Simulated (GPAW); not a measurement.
# YAs (honeycomb monolayer): G0W0 on several meshes in GPAW

Aim: the GW shift of YAs (honeycomb monolayer) against the k mesh.

Method: LDA and many-body steps on it, plane waves, in GPAW 26.7.0.

## (1) Starting point

The cell holds 2 atoms: 1 Y and 1 As. Cell: a = 4.605 Å, b = 4.605 Å, c = 11.400 Å, α = 90.0°, β = 90.0°, γ = 120.0°. Vacuum lies along c.

As a file:

```xyz
2
Lattice="4.6046 0.0000 0.0000 -2.3023 3.9877 0.0000 0.0000 0.0000 11.4000" Properties=species:S:1:pos:R:3
Y     0.0000    2.6585    5.6303
As    2.3023    1.3292    5.7700
```

The structure was relaxed with LDA. The runs that relaxed it are not among those shown.

## (2) Empty states on the mesh, 6×6×1 mesh, 350 bands

This step: GPAW 26.7.0; DFT, LDA, plane waves, PAW.

The sums over transitions need many empty states on a uniform mesh; this step solves for them.

The input, run.py:

```python
import json
import numpy as np
from gpaw.mpi import world
from gpaw import GPAW

calc = GPAW('gs.gpw').fixed_density(kpts={'size': (6, 6, 1), 'gamma': True},
    parallel={'domain': 1, 'band': 1},
    txt='nscf.txt')
calc.diagonalize_full_hamiltonian(nbands=350)
calc.write('full.gpw', mode='all')
res = {}
kpts = calc.get_ibz_k_points()
res['kpts'] = kpts
res['eigenvalues'] = [calc.get_eigenvalues(kpt=k) for k in range(len(kpts))]
res['n_electrons'] = calc.get_number_of_electrons()

if world.rank == 0:
    with open('result.json', 'w') as f:
        json.dump(res, f, default=lambda x: x.tolist())
```

The run is started by

```
mpirun -n 4 gpaw python run.py
```

Numbers of over 12 decimals in the logs are rounded to 6 here.

The log of the run:

```text
Diagonalizing LCAO Hamiltonian
Converting LCAO to pw mode
convergence criteria:
- Maximum integral of absolute [eigenst]ate change: 4e-08 eV^2 / valence electron
maximum number of iterations: 100

SCF iterations
|iter     |     time |      energy | eigst |  dens |
|iter:   1|  |             | +0.02 |       |
|iter:   2|  |             | -1.29 |       |
|iter:   3|  |             | -2.27 |       |
[...]
|iter:   8|  |             | -5.32 |       |
|iter:   9|  |             | -6.48 |       |
|iter:  10|  |             | -7.63c|       |
SCF steps: 10
  __  _  _
 | _ |_)|_||  |
 |__||  | ||/\| - 26.7.0

Input parameters:
  mode=PW(ecut=450.000000),
  convergence={'density': 1e-06, 'bands': -3},
  gpts=array([24, 24, 56]),
  kpts=MonkhorstPack(size=(6, 6, 1), gamma=True),
  maxiter=100,
  nbands=15,
  occupations=Occupations(name='fermi-dirac', width=0.001, fixmagmom=False),
  parallel={'domain': 1, 'band': 1},
  xc=XC(name='LDA')
Matrix size: 4497x4497
# Writing to full.gpw (mode='all')
  [... matrices ...]

timing:  # [seconds]
  Total: 163.642  # ━━━━━━━━━━━━━━━━━━━━━━━━━━━━━━━━━━━━━━━━━━━━━━━━━━━━━━━━━
```

Run time: 2.8 min. Hardware: 4 MPI ranks of Arm Neoverse V1, shared host; peak memory 6.6 GiB; 11 min of CPU time.

Numbers from this step:

| Property | Result |
| --- | --- |
| gap | 1.475 eV |
| k of the valence top | 0.5, 0.5, 0 |
| k of the conduction bottom | 0, 0, 0 |
| least direct gap | 1.869 eV |
| k points computed | 7 |
| lowest point of the top converged band, above the valence top | 78.6702 eV |

On this mesh the gap is 1.475 eV.

## (3) 6×6×1

Now the one-shot GW correction: screening in the RPA, then the self-energy of the levels asked for.

This step: G0W0 on LDA, plane waves, PAW.

The input, run.py:

```python
import json
import numpy as np
from gpaw.mpi import world
from gpaw.response.g0w0 import G0W0

gw = G0W0('full.gpw',
    filename='gw',
    kpts=[0, 6],
    bands=(6, 10),
    ecut=48,
    nbands=158,
    truncation='2D',
    integrate_gamma='sphere',
    q0_correction=True,
    frequencies={'type': 'nonlinear', 'domega0': 0.15, 'omega2': 15.0},
    eta=0.1,
    nblocksmax=True)
gw.calculate()
res = {mode: {k: v for k, v in r.items() if k != 'sigma_eskwn'}
       for mode, r in gw.all_results.items()}

if world.rank == 0:
    with open('result.json', 'w') as f:
        json.dump(res, f, default=lambda x: x.tolist())
```

The run is started by

```
mpirun -n 4 gpaw python run.py
```

The log of the run:

```text
Using integrator: PointIntegrator
NonLinearFrequencyDescriptor(from 0.000 to 91.563 eV, 174 points)
Nonperiodic BCs:  [False False  True]
Using integrator: PointIntegrator
NonLinearFrequencyDescriptor(from 0.000 to 91.563 eV, 174 points)
Nonperiodic BCs:  [False False  True]
Applying analytical 2D correction to W:
    Evaluating Gamma point contribution to W on a 15x15x1 grid
  ___  _ _ _
 |   || | | |
 | | || | | |
 |__ ||_____|
 |___|

BZ k-points: Symmetries present (total): 6

  [... matrices ...]
36 k-points: 6 x 6 x 1 Monkhorst-Pack grid + [1/12,1/12,0.000000]
7 k-points in the irreducible part of the Brillouin zone
       k-points in crystal coordinates                weights
   0:     0.00000000    0.00000000    0.00000000          1/36
   1:     0.16666667    0.00000000    0.00000000          6/36
   2:     0.33333333   -0.16666667    0.00000000          6/36
   3:     0.33333333    0.00000000    0.00000000          6/36
   4:     0.33333333    0.33333333    0.00000000          2/36
   5:     0.50000000    0.33333333    0.00000000         12/36
   6:     0.50000000    0.50000000    0.00000000          3/36

Distributing spins, k-points and bands (1 x 2 x 4) over 1 process
Number of blocks: 4

Quasi particle states:
k-points (IBZ indices): [0, 6]
Band range: (6, 10)
  [... matrices ...]
Computational parameters:
Plane wave cut-off: 48 eV
Number of bands: 158
Coulomb cutoff: 2D
Broadening: 0.1 eV

fxc modes: GW
Kernel: RPA
Using full-frequency real axis integration
Summing all q:

Calculating screened Coulomb potential
2D Coulomb truncation
NonLinearFrequencyDescriptor(from 0.000 to 91.563 eV, 174 points)
Removing empty qpoint cache files...

Calculating chi0 body with:
    Ground state adapter containing:
    Number of spins: 1
    Number of kpoints: 36
    Number of irreducible kpoints: 7
    Number of completely occupied states: 8
    Number of partially occupied states: 8
    Occupied states memory: 3.9375 M / cpu

    Linear response parametrization:
    q_c: [1.3877787807814457e-17, 1.3877787807814457e-17, 0.0]
    Number of frequency points: 174
    Planewave cutoff: 48.0
    Number of bands: 158
    Number of planewaves: 163
    Broadening (eta): 0.1
    comm.size: 4
    kncomm.size: 1
    blockcomm.size: 4

    Memory estimate of potentially large arrays:
        chi0_wGG: 17.635368 M / cpu
Integrating chi0 body.

Symmetries of q_c:
    Direct symmetries (Uq -> q): 6
    Indirect symmetries (TUq -> q): 6
In total 12 allowed symmetries.

  [... matrices ...]
7 groups of equivalent kpoints. 80.555556% reduction.

Integral kind: spectral function
Integrating chi0 head and wings.

Symmetries of q_c:
    Direct symmetries (Uq -> q): 6
    Indirect symmetries (TUq -> q): 6
In total 12 allowed symmetries.

  [... matrices ...]
7 groups of equivalent kpoints. 80.555556% reduction.

Integral kind: spectral function wings

Calculating chi0 body with:
    Ground state adapter containing:
    Number of spins: 1
    Number of kpoints: 36
    Number of irreducible kpoints: 7
    Number of completely occupied states: 8
    Number of partially occupied states: 8
[... the further q-points ...]

Results:
f:      Occupation numbers
eps:     KS-eigenvalues [eV]
vxc:     KS vxc [eV]
exx:     Exact exchange [eV]
sigma:   Self-energies [eV]
dsigma:  Self-energy derivatives
Z:       Renormalization factors
qp:      QP-energies [eV]

k-point 0 (0): (0.000, 0.000, 0.000)                GW
band       f     eps     vxc     exx   sigma  dsigma       Z      qp
                                                                   GW
   6   1.000  -3.212 -13.829 -15.960   1.609  -0.452   0.689  -3.571
   7   1.000  -2.468 -10.225 -12.251   0.983  -0.344   0.744  -3.245
   8   0.000  -0.599  -7.970  -3.752  -2.966  -0.328   0.753   0.345
   9   0.000   0.895 -13.878  -7.848  -3.893  -0.466   0.682   2.354

k-point 1 (6): (0.500, 0.500, 0.000)                GW
band       f     eps     vxc     exx   sigma  dsigma       Z      qp
                                                                   GW
   6   1.000  -2.592 -11.448 -13.104   0.860  -0.409   0.710  -3.157
   7   1.000  -2.073 -14.487 -16.231   1.257  -0.368   0.731  -2.430
   8   0.000   0.243 -10.131  -4.834  -3.692  -0.418   0.705   1.375
   9   0.000   0.425 -12.876  -7.883  -3.116  -0.384   0.723   1.781
```

The job ended after 59 s (4 MPI ranks; peak memory 1.8 GiB).

Numbers from this step:

- G0W0 gap on the points computed: 2.775 eV
- least direct G0W0 gap on the computed points: 3.589 eV
- Z at the valence top: 0.7308
- Z at the conduction bottom: 0.7531
- starting gap on the mesh: 1.475 eV
- k of the valence top: 0.5, 0.5, 0
- k of the conduction bottom: 0, 0, 0

The gap on the mesh goes from 1.47 eV to 2.77 eV, a correction of +1.30 eV.

## (4) Empty states on the mesh, 3×3×1 mesh, 168 bands

This step: DFT, LDA, plane waves, PAW.

The input, run.py:

```python
import json
import numpy as np
from gpaw.mpi import world
from gpaw import GPAW

calc = GPAW('gs.gpw').fixed_density(kpts={'size': (3, 3, 1), 'gamma': True},
    nbands=196,
    convergence={'bands': 168},
    txt='nscf.txt')
calc.write('full.gpw', mode='all')
res = {}
kpts = calc.get_ibz_k_points()
res['kpts'] = kpts
res['eigenvalues'] = [calc.get_eigenvalues(kpt=k) for k in range(len(kpts))]
res['n_electrons'] = calc.get_number_of_electrons()

if world.rank == 0:
    with open('result.json', 'w') as f:
        json.dump(res, f, default=lambda x: x.tolist())
```

The run is started by

```
mpirun -n 4 gpaw python run.py
```

The log of the run:

```text
Diagonalizing LCAO Hamiltonian
Converting LCAO to pw mode
convergence criteria:
- Maximum integral of absolute [eigenst]ate change: 4e-08 eV^2 / valence electron
maximum number of iterations: 100

SCF iterations
|iter     |     time |      energy | eigst |  dens |
|iter:   1|  |             | +4.41 |       |
|iter:   2|  |             | +3.17 |       |
|iter:   3|  |             | +2.07 |       |
[...]
|iter:  12|  |             | -6.45 |       |
|iter:  13|  |             | -6.79 |       |
|iter:  14|  |             | -7.46c|       |
SCF steps: 14
  __  _  _
 | _ |_)|_||  |
 |__||  | ||/\| - 26.7.0

Input parameters:
  mode=PW(ecut=450.000000),
  convergence={'bands': 168},
  gpts=array([24, 24, 56]),
  kpts=MonkhorstPack(size=(3, 3, 1), gamma=True),
  maxiter=100,
  nbands=196,
  occupations=Occupations(name='fermi-dirac', width=0.001, fixmagmom=False),
  parallel={},
  xc=XC(name='LDA')
# Writing to full.gpw (mode='all')
  [... matrices ...]

timing:  # [seconds]
  Total: 0.060  # ━━━━━━━━━━━━━━━━━━━━━━━━━━━━━━━━━━━━━━━━━━━━━━━━━━━━━━━━━━━
```

The job ended after 26 s (4 MPI ranks; peak memory 0.76 GiB; 1.7 min of CPU time).

Numbers from this step:

```yaml
gap: 1.838 eV
k_of_the_valence_top: 0.3333, 0, 0
k_of_the_conduction_bottom: 0, 0, 0
least_direct_gap: 1.869 eV
k_points_computed: 3
lowest_point_of_the_top_converged_band_above_the_valence_top: 47.47 eV
```

On this mesh the gap is 1.838 eV.

## (5) 3×3×1

This step: G0W0 on LDA, plane waves, PAW.

The input, run.py:

```python
import json
import numpy as np
from gpaw.mpi import world
from gpaw.response.g0w0 import G0W0

gw = G0W0('full.gpw',
    filename='gw',
    kpts=[0, 1],
    bands=(6, 10),
    ecut=48,
    nbands=158,
    truncation='2D',
    integrate_gamma='sphere',
    q0_correction=True,
    frequencies={'type': 'nonlinear', 'domega0': 0.15, 'omega2': 15.0},
    eta=0.1,
    nblocksmax=True)
gw.calculate()
res = {mode: {k: v for k, v in r.items() if k != 'sigma_eskwn'}
       for mode, r in gw.all_results.items()}

if world.rank == 0:
    with open('result.json', 'w') as f:
        json.dump(res, f, default=lambda x: x.tolist())
```

The run is started by

```
mpirun -n 4 gpaw python run.py
```

The log of the run:

```text
Using integrator: PointIntegrator
NonLinearFrequencyDescriptor(from 0.000 to 89.723 eV, 173 points)
Nonperiodic BCs:  [False False  True]
Using integrator: PointIntegrator
NonLinearFrequencyDescriptor(from 0.000 to 89.723 eV, 173 points)
Nonperiodic BCs:  [False False  True]
Applying analytical 2D correction to W:
    Evaluating Gamma point contribution to W on a 31x31x1 grid
  ___  _ _ _
 |   || | | |
 | | || | | |
 |__ ||_____|
 |___|

BZ k-points: Symmetries present (total): 6

  [... matrices ...]
9 k-points: 3 x 3 x 1 Monkhorst-Pack grid
3 k-points in the irreducible part of the Brillouin zone
       k-points in crystal coordinates                weights
   0:     0.00000000    0.00000000    0.00000000          1/9
   1:     0.33333333    0.00000000    0.00000000          6/9
   2:     0.33333333    0.33333333    0.00000000          2/9

Distributing spins, k-points and bands (1 x 2 x 4) over 1 process
Number of blocks: 4

Quasi particle states:
k-points (IBZ indices): [0, 1]
Band range: (6, 10)
  [... matrices ...]
Computational parameters:
Plane wave cut-off: 48 eV
Number of bands: 158
Coulomb cutoff: 2D
Broadening: 0.1 eV

fxc modes: GW
Kernel: RPA
Using full-frequency real axis integration
Summing all q:

Calculating screened Coulomb potential
2D Coulomb truncation
NonLinearFrequencyDescriptor(from 0.000 to 89.723 eV, 173 points)
Removing empty qpoint cache files...

Calculating chi0 body with:
    Ground state adapter containing:
    Number of spins: 1
    Number of kpoints: 9
    Number of irreducible kpoints: 3
    Number of completely occupied states: 8
    Number of partially occupied states: 8
    Occupied states memory: 3.9375 M / cpu

    Linear response parametrization:
    q_c: [0.0, 0.0, 0.0]
    Number of frequency points: 173
    Planewave cutoff: 48.0
    Number of bands: 158
    Number of planewaves: 163
    Broadening (eta): 0.1
    comm.size: 4
    kncomm.size: 1
    blockcomm.size: 4

    Memory estimate of potentially large arrays:
        chi0_wGG: 17.534016 M / cpu
Integrating chi0 body.

Symmetries of q_c:
    Direct symmetries (Uq -> q): 6
    Indirect symmetries (TUq -> q): 6
In total 12 allowed symmetries.

  [... matrices ...]
3 groups of equivalent kpoints. 66.666667% reduction.

Integral kind: spectral function
Integrating chi0 head and wings.

Symmetries of q_c:
    Direct symmetries (Uq -> q): 6
    Indirect symmetries (TUq -> q): 6
In total 12 allowed symmetries.

  [... matrices ...]
3 groups of equivalent kpoints. 66.666667% reduction.

Integral kind: spectral function wings

Calculating chi0 body with:
    Ground state adapter containing:
    Number of spins: 1
    Number of kpoints: 9
    Number of irreducible kpoints: 3
    Number of completely occupied states: 8
    Number of partially occupied states: 8
    Occupied states memory: 3.9375 M / cpu

[... the further q-points ...]

Results:
f:      Occupation numbers
eps:     KS-eigenvalues [eV]
vxc:     KS vxc [eV]
exx:     Exact exchange [eV]
sigma:   Self-energies [eV]
dsigma:  Self-energy derivatives
Z:       Renormalization factors
qp:      QP-energies [eV]

k-point 0 (0): (0.000, 0.000, 0.000)                GW
band       f     eps     vxc     exx   sigma  dsigma       Z      qp
                                                                   GW
   6   1.000  -3.212 -13.829 -16.008   1.483  -0.412   0.708  -3.705
   7   1.000  -2.468 -10.225 -12.245   0.869  -0.308   0.765  -3.348
   8   0.000  -0.599  -7.970  -3.738  -2.906  -0.315   0.760   0.410
[...]
k-point 1 (1): (0.333, 0.000, 0.000)                GW
band       f     eps     vxc     exx   sigma  dsigma       Z      qp
                                                                   GW
[...]
8   0.000   0.029  -9.839  -4.733  -3.432  -0.395   0.717   1.230
   9   0.000   0.650 -13.357  -7.610  -3.554  -0.410   0.709   2.205
```

It took 18 s on 4 MPI ranks; peak memory 1.5 GiB.

This step gave:

```
G0W0 gap on the points computed              : 3.286 eV
least direct G0W0 gap on the computed points : 3.758 eV
Z at the valence top                         : 0.7416
Z at the conduction bottom                   : 0.7604
starting gap on the mesh                     : 1.838 eV
k of the valence top                         : 0.3333, 0, 0
k of the conduction bottom                   : 0, 0, 0
```

Against G0W0 in GPAW (6×6×1 mesh, 158 bands, screening to 48 eV, full frequency, Hilbert transform), the gap moves by +0.511 eV.

## (6) The runs together

Times are wall times on 4 MPI ranks of Arm Neoverse V1, shared host, good to a factor of about two.

| run | mesh | bands | screening cutoff (eV) | DFT gap (eV) | gap on the mesh (eV) | direct (eV) | time |
| --- | --- | --- | --- | --- | --- | --- | --- |
| 6×6×1 | 6×6×1 | 158 | 48 | 1.475 | 2.775 | 3.589 | 59 s |
| 3×3×1 | 3×3×1 | 158 | 48 | 1.838 | 3.286 | 3.758 | 18 s |

## (7) Results

```yaml
6x6x1: 2.775 eV
3x3x1: 3.286 eV
known_limits: not at the basis limit; no spin-orbit coupling
```

**Reading.** 3×3×1: +0.511 eV against 6×6×1, +0.364 eV of it in the start. Bands and cutoff are finite, so the gap is not at the basis limit. The miss can reach some tenths of an eV and take either sign; the mesh is an error of its own. These stock PAW sets were not made for GW; the filled d or f shell of As lies in the frozen core, which bears on start and correction. In the G0W0 runs levels were corrected at 2 k points alone, so a gap called «on the mesh» is the least over those, and an edge elsewhere would be missed. The many-body steps are scalar-relativistic: spin-orbit coupling is not in them.

[Paths, hosts, dates, memory and timing lines, banners, echoed tables and standing remarks are left out of the program output.]

[Logs are printed without paths, hosts, clocks, repeated set-up lines and the standing remarks that a program may print on its own settings, such as how far it seeks lower states.]

[Runs of the session that timed out or met a known fault of the program may be left out.]

[Hosts, paths, dates, database ids (printed as entryN), source tags and the programs' standing remarks are cut or masked in the printed files.]
